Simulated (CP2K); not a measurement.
# Inner-shell spectrum of 2-aminoimidazole, part 2 of 2

Wanted: line positions and strengths at the N K edge of 2-aminoimidazole.

CP2K 2026.2; core excitations of 2-aminoimidazole by linear-response TDDFT with core-valence separation.

So far. Step 2 (Geometry): The optimisation converged. Bond lengths (Å): N1–C2 1.397, C2–N3 1.324, C2–N6 1.372, N3–C4 1.389, C4–C5 1.372, C5–N6 1.395, N–H 1.013 to 1.019, C–H 1.083 to 1.085.

## Step 4: GW2X correction, N K edge

Level of this step: core excitations by linear-response TDDFT with core-valence separation, all-electron GAPW, PBEh(45%), GW2X correction of the core level (CP2K).

Changed: GW2X switched on. The orbitals of the earlier run with this functional and basis are copied in, so most of the SCF is skipped.

The input, run.inp:

```
&GLOBAL
  PROJECT mol
  RUN_TYPE ENERGY
  PRINT_LEVEL LOW
  PREFERRED_DIAG_LIBRARY SCALAPACK
&END GLOBAL
&FORCE_EVAL
  &DFT
    BASIS_SET_FILE_NAME EMSL_BASIS_SETS
    POTENTIAL_FILE_NAME POTENTIAL
    AUTO_BASIS RI_XAS MEDIUM
    CHARGE 0
    &MGRID
      CUTOFF 300
      REL_CUTOFF 50
      NGRIDS 5
    &END MGRID
    &QS
      METHOD GAPW
    &END QS
    &POISSON
      PERIODIC NONE
      PSOLVER WAVELET
    &END POISSON
    &SCF
      SCF_GUESS RESTART
      EPS_SCF 1.0E-07
      MAX_SCF 60
    &END SCF
    &XC
      &XC_FUNCTIONAL
        &HYB_GGA_XC_PBEH
          _BETA 0.45
        &END HYB_GGA_XC_PBEH
      &END XC_FUNCTIONAL
      &HF
        FRACTION 0.45
        &MEMORY
          MAX_MEMORY 4800
        &END MEMORY
      &END HF
    &END XC
    &XAS_TDP
      &DONOR_STATES
        DEFINE_EXCITED BY_INDEX
        ATOM_LIST 1 3 6
        STATE_TYPES 1s 1s 1s
        N_SEARCH 6
        LOCALIZE
      &END DONOR_STATES
      TAMM_DANCOFF T
      N_EXCITED 30
      GRID N 150 200
      &KERNEL
        RI_REGION 3
        &XC_FUNCTIONAL
          &HYB_GGA_XC_PBEH
            _BETA 0.45
          &END HYB_GGA_XC_PBEH
        &END XC_FUNCTIONAL
        &EXACT_EXCHANGE
          FRACTION 0.45
        &END EXACT_EXCHANGE
      &END KERNEL
      &GW2X
      &END GW2X
    &END XAS_TDP
    &LOCALIZE
    &END LOCALIZE
  &END DFT
  &SUBSYS
    &CELL
      ABC 13 13 13
      PERIODIC NONE
    &END CELL
    &TOPOLOGY
      &CENTER_COORDINATES
      &END CENTER_COORDINATES
    &END TOPOLOGY
    &COORD
      N     1.974459   -0.048407    0.472121
      C     0.618201   -0.161461    0.155694
      N    -0.079302   -1.285625    0.114767
      C    -1.388074   -0.888906   -0.130795
      C    -1.475490    0.475679   -0.248993
      N    -0.173061    0.937676   -0.061853
      H     2.510172    0.510248   -0.191270
      H     2.384235   -0.977432    0.554243
      H    -2.186686   -1.617930   -0.218578
      H    -2.297670    1.149013   -0.456671
      H     0.113216    1.907145    0.011335
    &END COORD
    &KIND N
      BASIS_SET aug-cc-pVDZ
      POTENTIAL ALL
    &END KIND
    &KIND C
      BASIS_SET aug-cc-pVDZ
      POTENTIAL ALL
    &END KIND
    &KIND H
      BASIS_SET aug-cc-pVDZ
      POTENTIAL ALL
    &END KIND
  &END SUBSYS
&END FORCE_EVAL
```

The run is started by

```bash
> OMP_NUM_THREADS=2 cp2k.psmp -i run.inp -o run.out
```

Numbers of over 12 decimals in the logs are rounded to 6 here.

The program printed:

```text
 [... SCF ...]
 Total energy:                                              -281.318890
 [...]
  # Start of calculations for donor state of type 1s for atom   3 of kind N
    The following localized MO(s) have been associated with the donor state(s)
    based on the overlap with the components of a minimal STO basis:
                                             Spin   MO index     overlap(sum)
                                                1          3          0.99277
    The next best overlap for spin 1 is 0.00000 for MO with index    1
    Mulliken population analysis retricted to the associated MO(s) yields:
                                                  Spin  MO index     charge
                                                     1         3      0.993
    - GW2X correction for donor MO with spin  1 and MO index    3:
                             iteration                convergence (eV)
                                     1                       14.147736
                                     2                        3.750584
                                     3                        0.092021
                                     4                        0.000046
      Final GW2X shift for this donor MO (eV):   4.794790
    Calculations done:
    First singlet XAS excitation energy (eV):                401.097671
    Ionization potentials for XPS (GW2X):                    404.544523
  # Start of calculations for donor state of type 1s for atom   6 of kind N
    The following localized MO(s) have been associated with the donor state(s)
    based on the overlap with the components of a minimal STO basis:
                                             Spin   MO index     overlap(sum)
                                                1          1          0.99243
    The next best overlap for spin 1 is 0.00000 for MO with index    1
    Mulliken population analysis retricted to the associated MO(s) yields:
                                                  Spin  MO index     charge
                                                     1         1      0.992
    - GW2X correction for donor MO with spin  1 and MO index    1:
                             iteration                convergence (eV)
[...]
Final GW2X shift for this donor MO (eV):   4.909338
    Calculations done:
    First singlet XAS excitation energy (eV):                403.594648
    Ionization potentials for XPS (GW2X):                    406.795217
  # Computing the RI 3-center Exchange integrals for batch    2(/   2) of 1 atoms of kind: N
  # Start of calculations for donor state of type 1s for atom   1 of kind N
    The following localized MO(s) have been associated with the donor state(s)
    based on the overlap with the components of a minimal STO basis:
                                             Spin   MO index     overlap(sum)
                                                1          2          0.99332
    The next best overlap for spin 1 is 0.00000 for MO with index    1
    Mulliken population analysis retricted to the associated MO(s) yields:
                                                  Spin  MO index     charge
                                                     1         2      0.993
    - GW2X correction for donor MO with spin  1 and MO index    2:
                             iteration                convergence (eV)
[...]
3                        0.044203
                                     4                        0.000009
      Final GW2X shift for this donor MO (eV):   5.652594
    Calculations done:
    First singlet XAS excitation energy (eV):                403.739541
    Ionization potentials for XPS (GW2X):                    406.585313
  !===========================================================================!
  !     End of TDDFPT driven X-rays absorption spectroscopy calculations      !
  !===========================================================================!
 ENERGY| Total FORCE_EVAL ( QS ) energy [hartree]           -279.881695
```

Elapsed: 27 s, on 2 threads of Arm Neoverse V2, shared host; peak memory 2 GiB.

The closing ENERGY line (-279.882 Ha) differs from the SCF total energy (-281.319 Ha); it is printed after the GW2X step and isn't used here.

Against PBEh(45%) in aug-cc-pVDZ, the leading lines move by +5.65 eV (N1, to 403.74), +4.80 eV (N3, to 401.10) and +4.91 eV (N6, to 403.60).

```tsv
atom	GW2X shift (eV)	core ionisation energy (eV)	leading line (eV)	term value (eV)
N1	5.65	406.59	403.74	2.85
N3	4.79	404.54	401.10	3.44
N6	4.91	406.80	403.60	3.20
```

## Step 5: Another functional, N K edge

Changed: functional from PBEh(45%) to PBEh(60%).

The input, run.inp:

```
&GLOBAL
  PROJECT mol
  RUN_TYPE ENERGY
  PRINT_LEVEL LOW
  PREFERRED_DIAG_LIBRARY SCALAPACK
&END GLOBAL
&FORCE_EVAL
  &DFT
    BASIS_SET_FILE_NAME EMSL_BASIS_SETS
    POTENTIAL_FILE_NAME POTENTIAL
    AUTO_BASIS RI_XAS MEDIUM
    CHARGE 0
    &MGRID
      CUTOFF 300
      REL_CUTOFF 50
      NGRIDS 5
    &END MGRID
    &QS
      METHOD GAPW
    &END QS
    &POISSON
      PERIODIC NONE
      PSOLVER WAVELET
    &END POISSON
    &SCF
      SCF_GUESS ATOMIC
      EPS_SCF 1.0E-07
      MAX_SCF 60
    &END SCF
    &XC
      &XC_FUNCTIONAL
        &HYB_GGA_XC_PBEH
          _BETA 0.60
        &END HYB_GGA_XC_PBEH
      &END XC_FUNCTIONAL
      &HF
        FRACTION 0.6
        &MEMORY
          MAX_MEMORY 4800
        &END MEMORY
      &END HF
    &END XC
    &XAS_TDP
      &DONOR_STATES
        DEFINE_EXCITED BY_INDEX
        ATOM_LIST 1 3 6
        STATE_TYPES 1s 1s 1s
        N_SEARCH 6
        LOCALIZE
      &END DONOR_STATES
      TAMM_DANCOFF T
      N_EXCITED 30
      GRID N 150 200
      &KERNEL
        RI_REGION 3
        &XC_FUNCTIONAL
          &HYB_GGA_XC_PBEH
            _BETA 0.60
          &END HYB_GGA_XC_PBEH
        &END XC_FUNCTIONAL
        &EXACT_EXCHANGE
          FRACTION 0.6
        &END EXACT_EXCHANGE
      &END KERNEL
    &END XAS_TDP
    &LOCALIZE
    &END LOCALIZE
  &END DFT
  &SUBSYS
    &CELL
      ABC 13 13 13
      PERIODIC NONE
    &END CELL
    &TOPOLOGY
      &CENTER_COORDINATES
      &END CENTER_COORDINATES
    &END TOPOLOGY
    &COORD
      N     1.974459   -0.048407    0.472121
      C     0.618201   -0.161461    0.155694
      N    -0.079302   -1.285625    0.114767
      C    -1.388074   -0.888906   -0.130795
      C    -1.475490    0.475679   -0.248993
      N    -0.173061    0.937676   -0.061853
      H     2.510172    0.510248   -0.191270
      H     2.384235   -0.977432    0.554243
      H    -2.186686   -1.617930   -0.218578
      H    -2.297670    1.149013   -0.456671
      H     0.113216    1.907145    0.011335
    &END COORD
    &KIND N
      BASIS_SET aug-cc-pVDZ
      POTENTIAL ALL
    &END KIND
    &KIND C
      BASIS_SET aug-cc-pVDZ
      POTENTIAL ALL
    &END KIND
    &KIND H
      BASIS_SET aug-cc-pVDZ
      POTENTIAL ALL
    &END KIND
  &END SUBSYS
&END FORCE_EVAL
```

The program printed:

```text
 [... SCF ...]
 Total energy:                                              -281.333183
 [...]
  # Start of calculations for donor state of type 1s for atom   3 of kind N
    The following localized MO(s) have been associated with the donor state(s)
    based on the overlap with the components of a minimal STO basis:
                                             Spin   MO index     overlap(sum)
                                                1          3          0.99392
[...]
Mulliken population analysis retricted to the associated MO(s) yields:
                                                  Spin  MO index     charge
                                                     1         2      0.994
    Calculations done:
    First singlet XAS excitation energy (eV):                403.554964
  !===========================================================================!
  !     End of TDDFPT driven X-rays absorption spectroscopy calculations      !
  !===========================================================================!
 ENERGY| Total FORCE_EVAL ( QS ) energy [hartree]           -281.333183
```

Run time: 72 s. Hardware: 2 threads; peak memory 1.9 GiB.

Against PBEh(45%) in aug-cc-pVDZ, the leading lines move by +5.47 eV (N1, to 403.56), +4.85 eV (N3, to 401.15) and +5.24 eV (N6, to 403.93); the strength of N1's goes from 0.0092 to 0.0152. The next line of N1 over the strength cut lies 0.87 eV higher, against 0.97.

## Step 6: Another basis, N K edge

Changed: basis from aug-cc-pVDZ to pc-1.

The input, run.inp:

```
&GLOBAL
  PROJECT mol
  RUN_TYPE ENERGY
  PRINT_LEVEL LOW
  PREFERRED_DIAG_LIBRARY SCALAPACK
&END GLOBAL
&FORCE_EVAL
  &DFT
    BASIS_SET_FILE_NAME EMSL_BASIS_SETS
    POTENTIAL_FILE_NAME POTENTIAL
    AUTO_BASIS RI_XAS MEDIUM
    CHARGE 0
    &MGRID
      CUTOFF 300
      REL_CUTOFF 50
      NGRIDS 5
    &END MGRID
    &QS
      METHOD GAPW
    &END QS
    &POISSON
      PERIODIC NONE
      PSOLVER WAVELET
    &END POISSON
    &SCF
      SCF_GUESS ATOMIC
      EPS_SCF 1.0E-07
      MAX_SCF 60
    &END SCF
    &XC
      &XC_FUNCTIONAL
        &HYB_GGA_XC_PBEH
          _BETA 0.45
        &END HYB_GGA_XC_PBEH
      &END XC_FUNCTIONAL
      &HF
        FRACTION 0.45
        &MEMORY
          MAX_MEMORY 4800
        &END MEMORY
      &END HF
    &END XC
    &XAS_TDP
      &DONOR_STATES
        DEFINE_EXCITED BY_INDEX
        ATOM_LIST 1 3 6
        STATE_TYPES 1s 1s 1s
        N_SEARCH 6
        LOCALIZE
      &END DONOR_STATES
      TAMM_DANCOFF T
      N_EXCITED 30
      GRID N 150 200
      &KERNEL
        RI_REGION 3
        &XC_FUNCTIONAL
          &HYB_GGA_XC_PBEH
            _BETA 0.45
          &END HYB_GGA_XC_PBEH
        &END XC_FUNCTIONAL
        &EXACT_EXCHANGE
          FRACTION 0.45
        &END EXACT_EXCHANGE
      &END KERNEL
    &END XAS_TDP
    &LOCALIZE
    &END LOCALIZE
  &END DFT
  &SUBSYS
    &CELL
      ABC 13 13 13
      PERIODIC NONE
    &END CELL
    &TOPOLOGY
      &CENTER_COORDINATES
      &END CENTER_COORDINATES
    &END TOPOLOGY
    &COORD
      N     1.974459   -0.048407    0.472121
      C     0.618201   -0.161461    0.155694
      N    -0.079302   -1.285625    0.114767
      C    -1.388074   -0.888906   -0.130795
      C    -1.475490    0.475679   -0.248993
      N    -0.173061    0.937676   -0.061853
      H     2.510172    0.510248   -0.191270
      H     2.384235   -0.977432    0.554243
      H    -2.186686   -1.617930   -0.218578
      H    -2.297670    1.149013   -0.456671
      H     0.113216    1.907145    0.011335
    &END COORD
    &KIND N
      BASIS_SET pc-1
      POTENTIAL ALL
    &END KIND
    &KIND C
      BASIS_SET pc-1
      POTENTIAL ALL
    &END KIND
    &KIND H
      BASIS_SET pc-1
      POTENTIAL ALL
    &END KIND
  &END SUBSYS
&END FORCE_EVAL
```

The program printed:

```text
 [... SCF ...]
 Total energy:                                              -281.214580
 [...]
  # Start of calculations for donor state of type 1s for atom   3 of kind N
    The following localized MO(s) have been associated with the donor state(s)
    based on the overlap with the components of a minimal STO basis:
                                             Spin   MO index     overlap(sum)
                                                1          3          0.99789
[...]
Mulliken population analysis retricted to the associated MO(s) yields:
                                                  Spin  MO index     charge
                                                     1         2      0.998
    Calculations done:
    First singlet XAS excitation energy (eV):                398.061510
  !===========================================================================!
  !     End of TDDFPT driven X-rays absorption spectroscopy calculations      !
  !===========================================================================!
 ENERGY| Total FORCE_EVAL ( QS ) energy [hartree]           -281.214580
```

The job ended after 37 s (2 threads; peak memory 1.2 GiB; 60 s of CPU time).

Against PBEh(45%) in aug-cc-pVDZ, the leading lines move by -0.03 eV (N1, to 398.06), -0.56 eV (N3, to 395.74) and -0.44 eV (N6, to 398.25); the strength of N1's goes from 0.0092 to 0.0138. The next line of N1 over the strength cut lies 0.75 eV higher, against 0.97.

```tsv
atom	energy (eV)	states	strength, one atom
N1 (bonded to C and 2 H)	398.06	1	0.0138
	398.81	1	0.0168
	399.30	1	0.0324
	400.56	1	0.0026
N3 (bonded to 2 C)	395.74	1	0.0514
	399.57	1	0.0028
	400.37	1	0.0029
	400.58	1	0.0188
N6 (bonded to 2 C and H)	398.25	1	0.0324
	399.02	1	0.0215
	401.41	1	0.0045
	402.28	1	0.0106
```

## Step 7: Full TDDFT, N K edge

Changed: the Tamm–Dancoff approximation dropped. The orbitals of the earlier run with this functional and basis are copied in, so most of the SCF is skipped.

The input, run.inp:

```
&GLOBAL
  PROJECT mol
  RUN_TYPE ENERGY
  PRINT_LEVEL LOW
  PREFERRED_DIAG_LIBRARY SCALAPACK
&END GLOBAL
&FORCE_EVAL
  &DFT
    BASIS_SET_FILE_NAME EMSL_BASIS_SETS
    POTENTIAL_FILE_NAME POTENTIAL
    AUTO_BASIS RI_XAS MEDIUM
    CHARGE 0
    &MGRID
      CUTOFF 300
      REL_CUTOFF 50
      NGRIDS 5
    &END MGRID
    &QS
      METHOD GAPW
    &END QS
    &POISSON
      PERIODIC NONE
      PSOLVER WAVELET
    &END POISSON
    &SCF
      SCF_GUESS RESTART
      EPS_SCF 1.0E-07
      MAX_SCF 60
    &END SCF
    &XC
      &XC_FUNCTIONAL
        &HYB_GGA_XC_PBEH
          _BETA 0.45
        &END HYB_GGA_XC_PBEH
      &END XC_FUNCTIONAL
      &HF
        FRACTION 0.45
        &MEMORY
          MAX_MEMORY 4800
        &END MEMORY
      &END HF
    &END XC
    &XAS_TDP
      &DONOR_STATES
        DEFINE_EXCITED BY_INDEX
        ATOM_LIST 1 3 6
        STATE_TYPES 1s 1s 1s
        N_SEARCH 6
        LOCALIZE
      &END DONOR_STATES
      TAMM_DANCOFF F
      N_EXCITED 30
      GRID N 150 200
      &KERNEL
        RI_REGION 3
        &XC_FUNCTIONAL
          &HYB_GGA_XC_PBEH
            _BETA 0.45
          &END HYB_GGA_XC_PBEH
        &END XC_FUNCTIONAL
        &EXACT_EXCHANGE
          FRACTION 0.45
        &END EXACT_EXCHANGE
      &END KERNEL
    &END XAS_TDP
    &LOCALIZE
    &END LOCALIZE
  &END DFT
  &SUBSYS
    &CELL
      ABC 13 13 13
      PERIODIC NONE
    &END CELL
    &TOPOLOGY
      &CENTER_COORDINATES
      &END CENTER_COORDINATES
    &END TOPOLOGY
    &COORD
      N     1.974459   -0.048407    0.472121
      C     0.618201   -0.161461    0.155694
      N    -0.079302   -1.285625    0.114767
      C    -1.388074   -0.888906   -0.130795
      C    -1.475490    0.475679   -0.248993
      N    -0.173061    0.937676   -0.061853
      H     2.510172    0.510248   -0.191270
      H     2.384235   -0.977432    0.554243
      H    -2.186686   -1.617930   -0.218578
      H    -2.297670    1.149013   -0.456671
      H     0.113216    1.907145    0.011335
    &END COORD
    &KIND N
      BASIS_SET aug-cc-pVDZ
      POTENTIAL ALL
    &END KIND
    &KIND C
      BASIS_SET aug-cc-pVDZ
      POTENTIAL ALL
    &END KIND
    &KIND H
      BASIS_SET aug-cc-pVDZ
      POTENTIAL ALL
    &END KIND
  &END SUBSYS
&END FORCE_EVAL
```

The program printed:

```text
 [... SCF ...]
 Total energy:                                              -281.318890
 [...]
  # Start of calculations for donor state of type 1s for atom   3 of kind N
    The following localized MO(s) have been associated with the donor state(s)
    based on the overlap with the components of a minimal STO basis:
                                             Spin   MO index     overlap(sum)
                                                1          3          0.99277
[...]
Mulliken population analysis retricted to the associated MO(s) yields:
                                                  Spin  MO index     charge
                                                     1         2      0.993
    Calculations done:
    First singlet XAS excitation energy (eV):                398.085780
  !===========================================================================!
  !     End of TDDFPT driven X-rays absorption spectroscopy calculations      !
  !===========================================================================!
 ENERGY| Total FORCE_EVAL ( QS ) energy [hartree]           -281.318890
```

Elapsed: 25 s, on 2 threads; peak memory 1.9 GiB; 44 s of CPU time.

Against PBEh(45%) in aug-cc-pVDZ, the leading lines stay where they were.

## Step 8: The N K edge level by level

```tsv
level	exact exchange (%)	N1 (eV)	N3 (eV)	N6 (eV)
PBEh(45%)	45	398.09	396.30	398.69
PBEh(60%)	60	403.56	401.15	403.93
PBEh(45%) + GW2X	45	403.74	401.10	403.60
```

Leading lines.

## Step 9: What came out

```
N 1s ionisation energy, PBEh(45%) + GW2X  : N1 406.59, N3 404.54 and N6 406.80 eV
N K edge, leading lines, PBEh(45%) + GW2X : N1 403.74 eV, N3 401.10 eV and N6 403.60 eV
```

**Reading.** At the N K edge the leading line of N1 moves from 398.1 eV (PBEh(45%)) to 403.6 eV (PBEh(60%)); with GW2X it lies at 403.7 eV (PBEh(45%)). At PBEh(45%) + GW2X the leading lines run from N3 (bonded to 2 C) to N1 (bonded to C and 2 H) over 2.64 eV. Lines are vertical, at one geometry, with no vibrational structure. GW2X ionisation energies and lines can be off by 1 to 2 eV either way, and a good line position may hide errors that cancel. These values hold no scalar relativity, about 0.2 eV for N 1s. Rydberg lines, and the discretised continuum above threshold, depend on the basis and the box.

[Banner, clock and machine lines of the logs are left out without a mark of their own.]

[Logs are printed without paths, hosts, clocks, repeated set-up lines and the standing remarks that a program may print on its own settings, such as how far it seeks lower states.]

[Hosts, paths, dates, database ids (printed as entryN), source tags and the programs' standing remarks are cut or masked in the printed files.]
